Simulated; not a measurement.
## Changed inputs in constrained RPA: NiSe2 (1T sheet)

Aim: hold the target of a cRPA run on NiSe2 (1T sheet) and move one thing at a time.

Calculated with an electronic-structure code; constrained RPA on LDA, plane waves, PAW.

This is a report of a sequence of runs, with most program output left out.

### Step 1. The structure

The cell holds 3 atoms: 1 Ni and 2 Se. Cell: a = 3.450 Å, b = 3.450 Å, c = 29.782 Å, α = 90.0°, β = 90.0°, γ = 120.0°. Vacuum lies along c.

The structure was relaxed with LDA. The structure was generated from a model, not taken from a measurement. The runs that relaxed it are not among those shown. The program's search for lower electronic states was switched off, so nothing shows that the state found is the lowest. The default PAW set here is soft_2. Its files were made with PBE. The Coulomb interaction is cut off across the vacuum.

### Step 2. Base: Ni t2g + anion p, bands v9 to v1, 6×6×1 mesh, medium accuracy

Constrained RPA screens the interaction with every transition except those inside the target bands, which a later many-body model would treat itself.

Contents of input.yaml:

```yaml
crystal:
  lattice:
    - [0.0, 2.43948904, 2.43948904]
    - [2.43948904, -2.43948904, 0.0]
    - [17.19467229, 17.19467229, -17.19467229]
  atoms:
    - { symbol: Ni, position: [0.0, 0.0, 0.3188334172] }
    - { symbol: Se, position: [0.3333333333, 0.6666666667, 0.359680255] }
    - { symbol: Se, position: [0.6666666667, 0.3333333333, 0.2779865794] }
  periodic: [true, true, false]
kpoints:
  mp_grid: { grid: [12, 12, 1] }
hamiltonian:
  xc: lda
scf:
  occupations: { method: gaussian, width: 0.08 }
  n_extra_bands: 19
  max_iter: 150
  lower_state_search: "off"
output:
  crpa:
    kmesh: [6, 6, 1]
    target_bands: [v9, v1]
    projections:
      - { species: Ni, l: d, shell: 3, orbitals: [dxz, dyz, dxy] }
      - { species: Se, l: p, shell: 4 }
  local_orbitals:
    kmesh: [12, 12, 1]
    orbitals:
      - { species: Ni, l: d, shell: 3, orbitals: [dxz, dyz, dxy] }
      - { species: Se, l: p, shell: 4 }
    window: { bands: [v9, v1] }
    seedname: lo
```

Command:

```bash
dft run input.yaml --threads 4 --pin off --max-ram 14745MiB --backend cpu --events-out ev --progress --plain --runs-dir out
```

It took 10 min on 4 threads of Arm Neoverse V2, shared host; peak memory 2 GiB.

Numbers from this step:

```yaml
u: 3.091 eV
u_prime_inter_orbital: 1.787 eV
j: 0.6510 eV
bare_v: 24.17 eV
bare_j: 0.8842 eV
stated_bound_on_u: 0.007313 eV
u_over_bare_v: 0.1279
electrons_in_the_window: 18
head_of_the_constrained_inverse_dielectric_matrix: 0.3049
least_eigenvalue_of_the_projection_s_overlap: 0.2230
target_functions: 9
bands_in_the_sums: 50
r_m_s_miss_of_the_model_bands: 0.01043 eV
width_of_the_target_bands: 6.772 eV
weight_of_the_projected_orbitals_in_the_window: 0.9513
```

On the Ni t2g shell, screening brings the on-site interaction from 24.2 eV down to U = 3.09 eV.

### Step 3. Changed: 3×3×1 mesh

input.yaml, as its differences from that of step 2:

```diff
@@ -21,3 +21,3 @@
   crpa:
-    kmesh: [6, 6, 1]
+    kmesh: [3, 3, 1]
     target_bands: [v9, v1]
@@ -26,8 +26 @@
       - { species: Se, l: p, shell: 4 }
-  local_orbitals:
-    kmesh: [12, 12, 1]
-    orbitals:
-      - { species: Ni, l: d, shell: 3, orbitals: [dxz, dyz, dxy] }
-      - { species: Se, l: p, shell: 4 }
-    window: { bands: [v9, v1] }
-    seedname: lo
```

It took 68 s on 4 threads; peak memory 1.8 GiB.

Numbers from this step:

| Item | Value |
| --- | --- |
| U | 3.731 eV |
| U prime (inter-orbital) | 2.433 eV |
| J | 0.6482 eV |
| bare V | 24.09 eV |
| bare J | 0.8776 eV |
| stated bound on U | 0.01134 eV |
| U over bare V | 0.1549 |
| electrons in the window | 18 |
| head of the constrained inverse dielectric matrix | 0.4936 |
| least eigenvalue of the projection's overlap | 0.2230 |
| target functions | 9 |
| bands in the sums | 50 |
| width of the target bands | 6.772 eV |
| weight of the projected orbitals in the window | 0.9513 |

On the Ni t2g shell, screening brings the on-site interaction from 24.1 eV down to U = 3.73 eV.

### Step 4. Changed: sums over states on smooth products

input.yaml, as its differences from that of step 3:

```diff
@@ -21,3 +21,3 @@
   crpa:
-    kmesh: [3, 3, 1]
+    kmesh: [6, 6, 1]
     target_bands: [v9, v1]
@@ -26 +26,5 @@
       - { species: Se, l: p, shell: 4 }
+    accuracy: sum_over_states
+    pair_densities: pseudo
+    n_empty_bands: 50
+    ecut_chi: 136
```

Wall time 33 s (4 threads); peak memory 0.94 GiB.

This variant gives U = 3.65 eV against 3.09 eV. It is a finite sum over empty states with no bound on its error and stays out of the table below.

### Step 5. Changed: sums over states

input.yaml, as its differences from that of step 4:

```diff
@@ -27,3 +27,2 @@
     accuracy: sum_over_states
-    pair_densities: pseudo
     n_empty_bands: 50
```

Wall time 47 s (4 threads); peak memory 1 GiB; 3 min of CPU time.

This variant gives U = 3.31 eV against 3.09 eV. It is a finite sum over empty states with no bound on its error and stays out of the table below.

### Step 6. Changed: strain +1.5%

The cell differs from the one that the last finished run ended in (a 3.450 → 3.502 Å, b 3.450 → 3.502 Å).

input.yaml, as its differences from that of step 5:

```diff
@@ -2,4 +2,4 @@
   lattice:
-    - [0.0, 2.43948904, 2.43948904]
-    - [2.43948904, -2.43948904, 0.0]
+    - [0.0, 2.4760813756, 2.4760813756]
+    - [2.4760813756, -2.4760813756, 0.0]
     - [17.19467229, 17.19467229, -17.19467229]
@@ -26,4 +26,8 @@
       - { species: Se, l: p, shell: 4 }
-    accuracy: sum_over_states
-    n_empty_bands: 50
-    ecut_chi: 136
+  local_orbitals:
+    kmesh: [12, 12, 1]
+    orbitals:
+      - { species: Ni, l: d, shell: 3, orbitals: [dxz, dyz, dxy] }
+      - { species: Se, l: p, shell: 4 }
+    window: { bands: [v9, v1] }
+    seedname: lo
```

The job ended after 11 min (4 threads; peak memory 2 GiB).

Numbers from this step:

```
U                                                 : 3.047 eV
U prime (inter-orbital)                           : 1.746 eV
J                                                 : 0.6494 eV
bare V                                            : 24.18 eV
bare J                                            : 0.8849 eV
stated bound on U                                 : 0.007563 eV
U over bare V                                     : 0.1260
electrons in the window                           : 18
head of the constrained inverse dielectric matrix : 0.3077
least eigenvalue of the projection's overlap      : 0.2305
target functions                                  : 9
bands in the sums                                 : 50
r.m.s. miss of the model bands                    : 0.01087 eV
width of the target bands                         : 6.461 eV
weight of the projected orbitals in the window    : 0.9521
```

On the Ni t2g shell, screening brings the on-site interaction from 24.2 eV down to U = 3.05 eV.

### Step 7. Side by side

Times are wall times on 4 threads of Arm Neoverse V2, shared host, good to a factor of about two.

```
          run  bare V (eV)  U (eV)  J (eV)  bound on U (eV)  width (eV)    time
target window        24.17   3.091   0.651           0.0073        6.77  10 min
   3×3×1 mesh        24.09   3.731   0.648           0.0113        6.77    68 s
 strain +1.5%        24.18   3.047   0.649           0.0076        6.46  11 min
```

### Step 8. Results

* target window: U 3.09 eV, J 0.65 eV
* 3×3×1 mesh: U 3.73 eV, J 0.65 eV
* strain +1.5%: U 3.05 eV, J 0.65 eV

**Reading.** 3×3×1 mesh moves U by +0.64 eV at 0.11 times the time. Strain +1.5% moves U by −0.04 eV. The printed bound covers the solver alone, not the mesh, and no denser mesh than the base was run. The parent state is non-magnetic and the interaction static (zero frequency); U depends on the window and the orbitals, so it belongs to this model alone. A window that holds the anion p bands defines a model with explicit ligands; its U belongs to that model and is not the U of DFT+U.

[Paths, hosts, dates, memory and timing lines, banners, echoed tables and standing remarks are left out of the program output.]

[Logs are printed without paths, hosts, clocks, repeated set-up lines and the standing remarks that a program may print on its own settings, such as how far it seeks lower states.]

[Runs of the session that timed out or met a known fault of the program may be left out.]

[Hosts, paths, dates, database ids (printed as entryN), source tags and the programs' standing remarks are cut or masked in the printed files.]
